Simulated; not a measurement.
# P_Si (+1) in a 54-atom cell of SiC (F-43m)

How does the lattice of SiC (F-43m) respond to P_Si at charge +1, and which states lie at the filling edge? The model is a cell of 54 host atoms with 1 Si taken out and 1 P put in.

Program: an electronic-structure code. Level of theory: plane-wave PAW DFT, r2SCAN, HSE06 and PBE0; relaxation and single points of a defect supercell at fixed charge in a uniform background. Results are calculated unless marked as measured.

Most raw output is cut from this account.

In doubt: a hybrid run on one k-point (step 3), which bears on gaps, levels and energies.

## (1) The structure

The cell holds 54 atoms: 26 Si, 27 C and 1 P. Its edges and angles: a = 9.242 Å, b = 9.242 Å, c = 9.242 Å, α = 60.0°, β = 60.0°, γ = 60.0°. It derives from SiC (space group F-43m). Nearest the centre at fractional (0.333, 0.667, 0.667): P35 at 0.00 Å, C30 at 1.89 Å, C34 at 1.89 Å, C36 at 1.89 Å, C18 at 1.89 Å, Si25 at 3.08 Å, Si23 at 3.08 Å, Si13 at 3.08 Å. The cell carries charge +1.

As a file:

```xyz
54
Lattice="0.0000 6.5349 6.5349 6.5349 0.0000 6.5349 6.5349 6.5349 0.0000" Properties=species:S:1:pos:R:3 pbc="T T T"
Si    0.0000    0.0000    0.0000
C     1.0891    1.0891    1.0891
Si    2.1783    2.1783    0.0000
C     3.2674    3.2674    1.0891
Si    4.3566    4.3566    0.0000
C     5.4457    5.4457    1.0891
Si    2.1783    0.0000    2.1783
C     3.2674    1.0891    3.2674
Si    4.3566    2.1783    2.1783
C     5.4457    3.2674    3.2674
Si    6.5349    4.3566    2.1783
C     7.6240    5.4457    3.2674
Si    4.3566    0.0000    4.3566
C     5.4457    1.0891    5.4457
Si    6.5349    2.1783    4.3566
C     7.6240    3.2674    5.4457
Si    8.7132    4.3566    4.3566
C     9.8023    5.4457    5.4457
Si    0.0000    2.1783    2.1783
C     1.0891    3.2674    3.2674
Si    2.1783    4.3566    2.1783
C     3.2674    5.4457    3.2674
Si    4.3566    6.5349    2.1783
C     5.4457    7.6240    3.2674
Si    2.1783    2.1783    4.3566
C     3.2674    3.2674    5.4457
Si    4.3566    4.3566    4.3566
C     5.4457    5.4457    5.4457
Si    6.5349    6.5349    4.3566
C     7.6240    7.6240    5.4457
Si    4.3566    2.1783    6.5349
C     5.4457    3.2674    7.6240
Si    6.5349    4.3566    6.5349
C     7.6240    5.4457    7.6240
P     8.7132    6.5349    6.5349
C     9.8023    7.6240    7.6240
Si    0.0000    4.3566    4.3566
C     1.0891    5.4457    5.4457
Si    2.1783    6.5349    4.3566
C     3.2674    7.6240    5.4457
Si    4.3566    8.7132    4.3566
C     5.4457    9.8023    5.4457
Si    2.1783    4.3566    6.5349
C     3.2674    5.4457    7.6240
Si    4.3566    6.5349    6.5349
C     5.4457    7.6240    7.6240
Si    6.5349    8.7132    6.5349
C     7.6240    9.8023    7.6240
Si    4.3566    4.3566    8.7132
C     5.4457    5.4457    9.8023
Si    6.5349    6.5349    8.7132
C     7.6240    7.6240    9.8023
Si    8.7132    8.7132    8.7132
C     9.8023    9.8023    9.8023
```

Screening for the image-charge correction: ε∞ = 7.06, ε0 = 10.43, computed on the host (DFPT, PBEsol, on the r2SCAN cell), and a cell off the functional's own equilibrium shifts the ionic part.

The cell's shortest repeat is 9.2 Å.

## (2) Geometry, r2SCAN

Random displacements of about 0.05 Å break the site symmetry at the start, so that the relaxation can reach a distorted minimum if there is one. Forces are taken on a 2×2×2 shifted mesh. The cell holds 1 electron fewer than the neutral one, with a uniform background that keeps it neutral on the whole.

The input, qp1.relax/input.yaml:

```yaml
crystal:
  lattice:
    - [0.0, 2.17829624, 2.17829624]
    - [2.17829624, 0.0, 2.17829624]
    - [2.17829624, 2.17829624, 0.0]
  atoms:
    - { symbol: Si, position: [0.0, 0.0, 0.0] }
    - { symbol: C, position: [0.25, 0.25, 0.25] }
  supercell: [3, 3, 3]
  defects: [{ substitution: { at: 34, symbol: P } }]
total_charge: 1
basis:
  ecutwfc: 500
  xc_grid: 2
hamiltonian:
  xc: r2scan
  pseudopotentials: { kind: paw, paw: { folder: soft_1 } }
kpoints:
  mp_grid: { grid: [2, 2, 2], shift: [0.5, 0.5, 0.5] }
scf:
  occupations: { method: fixed }
  max_iter: 60
output:
  forces: true
  charged_corrections:
    epsilon: 7.06
    static_epsilon: 10.43
    defect_position: [0.333333, 0.666667, 0.666667]
relax:
  f_tol: 0.02
  max_steps: 60
  random_displacement: { amplitude: 0.05, seed: 6996 }
checkpoint:
  write: "../qp1.relax.run"
  compress: false
  write_wavefunctions: true
  write_every: 100000
```

On the command line:

```bash
> dft run input.yaml --threads 8 --pin off --max-ram 18841MiB --backend cpu --events-out ev --progress --plain --runs-dir out
```

Elapsed: 51 s, on 8 threads of Arm Neoverse V2, shared host; peak memory 2.8 GiB; 6.6 min of CPU time.

The steps of the relaxation:

| step | energy less that of the first step (eV) | largest force component (eV/Å) |
| --- | --- | --- |
| 1 | 0.0000 | 2.1528 |
| 2 | -1.5888 | 1.0087 |
| 3 | -2.1984 | 0.0319 |
| 4 | -2.1984 | 0.0319 |
| 5 | -2.1989 | 0.0022 |

The atoms that moved most (Å, from the sites as typed, ahead of the random displacement, the mean shift of all atoms taken out):

| atom | dx | dy | dz | length |
| --- | --- | --- | --- | --- |
| C34 | 0.033 | 0.033 | -0.033 | 0.057 |
| C18 | -0.033 | 0.033 | 0.033 | 0.057 |
| C30 | 0.033 | -0.033 | 0.033 | 0.057 |
| C36 | -0.033 | -0.033 | -0.033 | 0.057 |
| Si17 | -0.019 | -0.006 | -0.006 | 0.021 |
| Si29 | -0.006 | -0.019 | -0.006 | 0.021 |
| Si33 | -0.006 | -0.006 | -0.019 | 0.021 |
| Si23 | 0.006 | -0.019 | 0.006 | 0.020 |

The largest force component ends at 0.0022 eV/Å, within the tolerance of 0.02 eV/Å. The energy fell by 2.20 eV, counted from the randomly displaced start.

Neighbours of P35 at the end:

| atom | distance (Å) |
| --- | --- |
| C18 | 1.829 |
| C34 | 1.829 |
| C30 | 1.829 |
| C36 | 1.830 |
| Si23 | 3.089 |
| Si5 | 3.089 |
| Si21 | 3.089 |
| Si53 | 3.089 |
| Si51 | 3.089 |
| Si31 | 3.089 |
| Si13 | 3.089 |
| Si47 | 3.089 |
| Si25 | 3.089 |
| Si33 | 3.089 |
| Si17 | 3.089 |
| Si29 | 3.089 |

## (3) Geometry, HSE06

A change of functional changes the forces, most of all where a carrier localises, so the structure is relaxed again under HSE06.

The sampling is now one point at (¼, ¼, ¼).

The input, qp1.hrelax/input.yaml:

```yaml
crystal:
  checkpoint: "../qp1.relax.run"
  host: checkpoint
total_charge: 1
basis:
  ecutwfc: 420
  xc_grid: 2
hamiltonian:
  xc: hse06
  pseudopotentials: { kind: paw, paw: { folder: soft_1 } }
kpoints:
  mp_grid: { grid: [1, 1, 1], shift: [0.25, 0.25, 0.25] }
scf:
  occupations: { method: fixed }
  max_iter: 60
output:
  forces: true
  charged_corrections:
    epsilon: 7.06
    static_epsilon: 10.43
    defect_position: [0.333333, 0.666667, 0.666667]
relax:
  f_tol: 0.03
  max_steps: 40
  escape_saddle: false
checkpoint:
  write: "../qp1.hrelax.run"
  compress: false
  write_wavefunctions: true
  write_every: 100000
```

Wall time 64 s (8 threads); peak memory 1.2 GiB; 7.8 min of CPU time.

The steps of the relaxation:

| step | energy less that of the first step (eV) | largest force component (eV/Å) |
| --- | --- | --- |
| 1 | 0.0000 | 0.1601 |
| 2 | -0.0069 | 0.0911 |
| 3 | -0.0105 | 0.0225 |

The largest force component ends at 0.0225 eV/Å, within the tolerance of 0.03 eV/Å. The energy fell by 0.01 eV.

Neighbours of P35 at the end:

| atom | distance (Å) |
| --- | --- |
| C18 | 1.821 |
| C34 | 1.821 |
| C30 | 1.821 |
| C36 | 1.824 |
| Si23 | 3.087 |
| Si53 | 3.087 |
| Si31 | 3.087 |
| Si51 | 3.087 |
| Si21 | 3.087 |
| Si13 | 3.087 |
| Si5 | 3.087 |
| Si47 | 3.087 |
| Si25 | 3.087 |
| Si33 | 3.091 |
| Si17 | 3.091 |
| Si29 | 3.091 |

## (4) Single point on the relaxed structure

Defect states can disperse in a cell of this size, so the energy is taken again at a 2×2×2 shifted mesh, on the relaxed structure. This run also reports how far each state near the gap is spread.

The sampling is now a 2×2×2 shifted mesh.

The input, qp1.hyb/input.yaml:

```yaml
crystal:
  checkpoint: "../qp1.hrelax.run"
  host: checkpoint
total_charge: 1
basis:
  ecutwfc: 420
  xc_grid: 2
hamiltonian:
  xc: hse06
  pseudopotentials: { kind: paw, paw: { folder: soft_1 } }
kpoints:
  mp_grid: { grid: [2, 2, 2], shift: [0.5, 0.5, 0.5] }
scf:
  occupations: { method: fixed }
  max_iter: 60
output:
  forces: true
  charged_corrections:
    epsilon: 7.06
    static_epsilon: 10.43
    defect_position: [0.333333, 0.666667, 0.666667]
  eigenvalues: true
  eigenstates: { localisation: true }
  populations: true
checkpoint:
  read: "../qp1.hrelax.run"
  write: "../qp1.hyb.run"
  compress: false
  write_wavefunctions: false
  write_every: 100000
```

Run time: 72 s. Hardware: 8 threads; peak memory 4.5 GiB; 8.4 min of CPU time.

Under HSE06 at a 2×2×2 shifted mesh the largest force component on this structure is 0.12 eV/Å, so it isn't at rest in these settings.

From eigenstates.tsv, first k-point; energies on the run's zero. The participation number counts the atoms that a state is spread over, of 54; bands count from 0.

| spin | band | energy (eV) | occupation | participation | largest share on | share |
| --- | --- | --- | --- | --- | --- | --- |
| both | 102 | 8.019 | 2.00 | 37.6 | C6 | 0.04 |
| both | 103 | 8.163 | 2.00 | 39.2 | C10 | 0.04 |
| both | 104 | 8.224 | 2.00 | 41.6 | C12 | 0.04 |
| both | 105 | 8.224 | 2.00 | 41.6 | C28 | 0.04 |
| both | 106 | 8.779 | 2.00 | 39.3 | C40 | 0.04 |
| both | 107 | 8.779 | 2.00 | 39.3 | C2 | 0.04 |
| both | 108 | 12.247 | 0.00 | 48.6 | P35 | 0.04 |
| both | 109 | 12.266 | 0.00 | 48.3 | P35 | 0.04 |
| both | 110 | 12.266 | 0.00 | 48.3 | P35 | 0.04 |
| both | 111 | 12.915 | 0.00 | 42.9 | P35 | 0.05 |
| both | 112 | 13.059 | 0.00 | 49.9 | Si13 | 0.03 |

Under HSE06 at the first k-point of a 2×2×2 shifted mesh, the highest filled state is spread over 39 of 54 atoms, and the lowest empty one, 3.47 eV above it, is spread over 49 of 54 atoms.

Löwdin populations of the atoms near the centre, and their excess over far atoms of the same element, which can also hold differences between inequivalent host sites (the log counts sites from 0):

| atom | distance from the centre (Å) | electrons | excess |
| --- | --- | --- | --- |
| P35 | 0.01 | 3.698 | - |
| C30 | 1.81 | 4.890 | -0.053 |
| C34 | 1.82 | 4.890 | -0.053 |
| C18 | 1.83 | 4.890 | -0.053 |
| C36 | 1.83 | 4.889 | -0.054 |
| Si47 | 3.08 | 2.960 | 0.008 |
| Si51 | 3.08 | 2.960 | 0.008 |
| Si29 | 3.08 | 2.960 | 0.008 |

## (5) Single point, PBE0

PBE0 on the same structure is run to see how far the result rests on the functional.

qp1.hyb2/input.yaml, as its differences from qp1.hyb/input.yaml of step 4:

```diff
@@ -8,3 +8,3 @@
 hamiltonian:
-  xc: hse06
+  xc: pbe0
   pseudopotentials: { kind: paw, paw: { folder: soft_1 } }
@@ -22,7 +22,5 @@
   eigenvalues: true
-  eigenstates: { localisation: true }
-  populations: true
 checkpoint:
   read: "../qp1.hrelax.run"
-  write: "../qp1.hyb.run"
+  write: "../qp1.hyb2.run"
   compress: false
```

The job ended after 71 s (8 threads; peak memory 4.5 GiB; 8.3 min of CPU time).

Under PBE0 at a 2×2×2 shifted mesh the largest force component on this structure is 0.12 eV/Å, so it isn't at rest in these settings. Filled and empty levels lie 3.56 eV apart.

## (6) Outcome

| Item | Value |
| --- | --- |
| charge | +1 |
| total moment | none, the run has no spin polarisation |
| energy gained in the first finished relaxation of this state as set up | 2.20 eV, from the randomly displaced start |
| largest displacement from the ideal sites (HSE06) | 0.07 Å, counted against the far atoms |
| neighbours of P35 (HSE06) | C 1.82, C 1.82, C 1.82, C 1.82, Si 3.09, Si 3.09, Si 3.09, Si 3.09, Si 3.09, Si 3.09, Si 3.09, Si 3.09, Si 3.09, Si 3.09 Å |
| move of P35 off its site | 0.00 Å |
| highest filled state at the first k-point | spread over 39 of 54 atoms |
| lowest empty state at the first k-point | 3.47 eV above it, spread over 49 of 54 atoms |

In words: At charge +1 the cell relaxes by 2.20 eV from its start (a figure that depends in part on that start) in its first finished relaxation; after the last one (HSE06) atoms stand up to 0.07 Å from the ideal sites; at the first k-point the highest filled state is spread over 39 of 54 atoms and the lowest empty one lies 3.47 eV above it. The energy fell by 2.199 eV from the randomly displaced start; against the sites as typed, C34 ends farthest off, by 0.06 Å, once the mean shift is taken out. Under HSE06, first to last step the energy falls by 0.010 eV; the largest move, 0.009 Å, is that of C30 and 2 other atoms alike. Under HSE06 at a 2×2×2 shifted mesh the largest force component on this structure is 0.12 eV/Å, so it isn't at rest in these settings. What this leaves open: the structures are those of HSE06; force components of up to 0.12 eV/Å remain in a run at the final settings.

[Logs are printed without paths, hosts, clocks, repeated set-up lines and the standing remarks that a program may print on its own settings, such as how far it seeks lower states.]

[Hosts, paths, dates, database ids (printed as entryN), source tags and the programs' standing remarks are cut or masked in the printed files.]

[A defect's name tells the site on which it was built; relaxed atoms can leave that site.]

[For some hosts the program warned that the k-mesh of the response run may be too coarse for force constants and the static dielectric constant; such warnings are not shown here.]
